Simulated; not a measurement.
# GeSe (puckered layers in the stacking of the orthorhombic crystal): the gap up the ladder of methods, part 2 of 2

Aim: the gap of GeSe (puckered layers in the stacking of the orthorhombic crystal) at several levels of theory on one structure, with the time that each takes.

Density functionals, hybrids and G0W0, plane waves, PAW. Known limits of the many-body steps: finite bands, screening cutoff and k mesh; no spin-orbit coupling in G0W0.

So far. Step 3 (PBE+SOC on the 4×6×1 mesh): Over mesh and listed points the gap is 1.013 eV, direct, at k = (0.400, 0.000, 0.000). On the 4×6×1 mesh alone the same run gives 1.479 eV, so that mesh misses an edge of PBE+SOC: 1.479 − 1.013 = +0.466 eV. PBE+SOC against PBE: 1.013 − 1.026 = −0.013 eV, with the same mesh, set of files (read in its fully relativistic form for the spin-orbit run) and cutoff, and both edges at the same k points.

### Step 5. G0W0@PBE, 6×6×1 mesh, 1297 empty bands, screening to 90 eV

G0W0 replaces the xc potential by a self-energy built once from the orbitals of the start. Levels are corrected in the window of bands that the input names, at points of the mesh.

This step: G0W0 on PBE, plane waves, PAW.

Input file input.yaml:

```yaml
crystal:
  lattice:
    - [4.3328930814, 0.0, 0.0]
    - [0.0, 3.9207818414, 0.0]
    - [0.0, 0.0, 39.4]
  atoms:
    - { symbol: Ge, position: [0.0985380178, 0.25, 0.3971905829] }
    - { symbol: Ge, position: [0.6020249308, 0.75, 0.463200595] }
    - { symbol: Se, position: [0.501841554, 0.75, 0.3989013717] }
    - { symbol: Se, position: [1.0033332058, 0.25, 0.4606778579] }
    - { symbol: Ge, position: [0.9014619822, 0.75, 0.6028094171] }
    - { symbol: Ge, position: [0.3979750692, 0.25, 0.536799405] }
    - { symbol: Se, position: [0.498158446, 0.25, 0.6010986283] }
    - { symbol: Se, position: [-0.0033332058, 0.75, 0.5393221421] }
  periodic: [true, true, false]
kpoints:
  mp_grid: { grid: [6, 6, 1] }
hamiltonian:
  xc: pbe
scf:
  occupations: { method: fixed }
  convergence: { dr2_threshold: 1.0e-10 }
gw:
  n_empty_bands: 1297
  ecut_chi: 90.0
  qp_bands: [v2, c2]
  qp_kpoints: band_edges
  screening: { model: contour_deformation }
```

Command:

```
> dft run input.yaml --threads 3 --pin off --max-ram 92160MiB --backend cuda --events-out ev --progress --plain --runs-dir out --devices 1 --max-vram 13GiB
```

Numbers of over 12 decimals in the logs are rounded to 6 here.

The log of the run:

```text
GPUs: using 1 of 1 available (devices: 1).
[...]
GPU FFT provider: cuFFT
GPU libraries: cuBLAS 13.8.2, cuFFT 12.4.0, cuSOLVER 12.3.4
Crystal: 8 atoms, lattice volume = 669.340 Å³
Basis set: ecut = 420 eV, 13097 PW (Γ)
Bands: 72, of which v1, the nominal top of the filled ones, is band 60 counted from 1 (59 counted from 0)
Symmetry: 4 space group operations
[...]
k-points: 16 of 36
[...]
1    62     -2.2115    -8.4743    -3.6630   -12.3581  0.7358    -1.9894    -1.9906  root
[...]
13    59     -5.3291   -15.7974     1.0935   -14.2601  0.7235    -5.7788    -5.7729  root
    13    60     -5.1529   -15.7116     1.0131   -14.2566  0.7278    -5.6001    -5.5947  root
    13    61     -2.7129    -9.1330    -3.4565   -12.8266  0.7431    -2.4744    -2.4759  root
    13    62     -2.5925    -8.8594    -3.5210   -12.6165  0.7428    -2.3549    -2.3564  root
[key lines of the parts left out:]
SCF converged after 11 iterations
Free energy (F): -39057.931436 eV
Fermi energy:    -4.664339 eV
```

It took 6.8 min on 1 × NVIDIA H100 80GB HBM3 (shared by 6 runs) with 3 threads of AMD EPYC 7R13 (Zen 3), shared host; peak memory 10 GiB; 12 min of CPU time.

Numbers from this step:

```yaml
bands_summed: 1357
plane_waves_in_the_screening_matrix: 1309
g0w0_gap_over_the_corrected_points: 1.708 eV
k_of_the_valence_top: 0.3333, 0, 0
k_of_the_conduction_bottom: 0, 0, 0
starting_gap_on_the_mesh: 1.223 eV
z_at_the_valence_top: 0.7343
z_at_the_conduction_bottom: 0.7490
least_direct_g0w0_gap_over_the_corrected_points: 1.870 eV
```

Over 12 of 16 irreducible mesh points the G0W0 gap is 1.708 eV, from k = (0.333, 0.000, 0.000) to k = Γ. The PBE gap of this run on the mesh is 1.223 eV. Other states bound it: the two that bound the G0W0 gap lie 1.226 eV apart in PBE, so state for state the correction is 1.708 − 1.226 = +0.482 eV, while gap against gap it is 1.708 − 1.223 = +0.485 eV.

### Step 6. The ladder

Each gap is the least one over the points named; times are wall times on shared hosts, not benchmarks. A G0W0 time includes the run's own self-consistent start. Runs with listed points see these and the mesh alone, so an edge that moves elsewhere is missed. Rows marked * are further runs, not shown as steps, whose inputs differ from the G0W0 step on the same start in the columns given; solver thresholds can differ too.

```csv
level,mesh,"files, cutoff","bands summed, screening",points,gap (eV),valence top,conduction bottom,least direct gap (eV),time
PBE,4×6×1,"soft_2 PAW, 420 eV",-,mesh and path,1.026,"(0.400, 0.000, 0.000)","(0.400, 0.000, 0.000)",1.026,14 s
PBE+SOC,4×6×1,"soft_2 PAW, 420 eV",-,mesh and listed points,1.013,"(0.400, 0.000, 0.000)","(0.400, 0.000, 0.000)",1.013,17 s
HSE06,4×6×1,"soft_2 PAW, 420 eV",-,mesh and listed points,1.493,"(0.400, 0.000, 0.000)","(0.400, 0.000, 0.000)",1.493,81 s
G0W0@PBE*,6×6×1,"soft_2 PAW, 420 eV","597, 50 eV",12 of 16 irreducible mesh points,1.576,"(0.333, 0.000, 0.000)",Γ,1.774,3.6 min
G0W0@PBE,6×6×1,"soft_2 PAW, 420 eV","1357, 90 eV",12 of 16 irreducible mesh points,1.708,"(0.333, 0.000, 0.000)",Γ,1.870,6.8 min
```

### Step 7. Outcome

```json
{"PBE, over mesh and path": "1.026 eV", "PBE+SOC, over mesh and listed points": "1.013 eV", "HSE06, over mesh and listed points": "1.493 eV", "G0W0@PBE (1357 bands, 6×6×1), over 12 of 16 irreducible mesh points": "1.708 eV", "known limits": "finite bands, screening cutoff and k mesh; no spin-orbit coupling in G0W0"}
```

**Reading.** The rows run from 1.013 eV (PBE+SOC) to 1.708 eV (G0W0@PBE (1357 bands, 6×6×1)). They differ in mesh, bands and screening cutoff of G0W0 and the points over which the gap was sought as well as in level, so only pairs that share these are like for like. PBE+SOC against PBE: 1.013 − 1.026 = −0.013 eV, with the same mesh, set of files (read in its fully relativistic form for the spin-orbit run) and cutoff, and both edges at the same k points. The spin-orbit run sees mesh and listed points alone, so its gap is an upper bound: the coupling can move an edge off these points, and the change over the zone, its sign included where it is small, is not known. HSE06 against PBE: 1.493 − 1.026 = +0.467 eV, with the same mesh, files and cutoff, and both edges at the same k points. G0W0@PBE (1357 bands, 6×6×1) moves the gap of its own start on the mesh by 1.708 − 1.223 = +0.485 eV, with other states at the edges (they lie 1.226 eV apart at the start). Over mesh and path, PBE puts the valence top at k = (0.400, 0.000, 0.000) and conduction bottom at k = (0.400, 0.000, 0.000), where no G0W0 correction was computed. The G0W0 gap over the whole zone is therefore not known from this run; at its settings it can only be equal to or under the 1.708 eV found, and no correction is carried over from another point. For the start itself the gap is 1.026 eV over mesh and path and 1.223 eV on the mesh of the G0W0 run, in runs that differ in mesh (4×6×1 and 6×6×1). What spin-orbit coupling does to the G0W0 levels was not computed, so no sum with the G0W0 gap is formed. For G0W0@PBE: from 597 bands and 50 eV to 1357 bands and 90 eV the gap moves by 1.708 − 1.576 = +0.132 eV; bands and screening cutoff rise together, so their parts are not told apart. Two runs can't test a law of convergence, so the limit is not known. For the further run with 597 bands on the 6×6×1 mesh, the program warns: eigensolver not converged. The G0W0 runs are scalar-relativistic. No pair of G0W0 runs that differ in the mesh alone is shown (6×6×1 is a supercell whose nearest images lie 24 Å apart), so the error from the mesh is not known here. G0W0 is shown with one set of atomic data (soft_2 PAW), so the error from the files is not known here.

[Paths, hosts, dates, memory and timing lines, banners, echoed tables and standing remarks are left out of the program output.]

[Logs are printed without paths, hosts, clocks, repeated set-up lines and the standing remarks that a program may print on its own settings, such as how far it seeks lower states.]

[Runs of the session that timed out or met a known fault of the program may be left out.]

[Cells called generated may have been cut or substituted from an entry of the Crystallography Open Database or the Materials Project.]

[Hosts, paths, dates, database ids (printed as entryN), source tags and the programs' standing remarks are cut or masked in the printed files.]
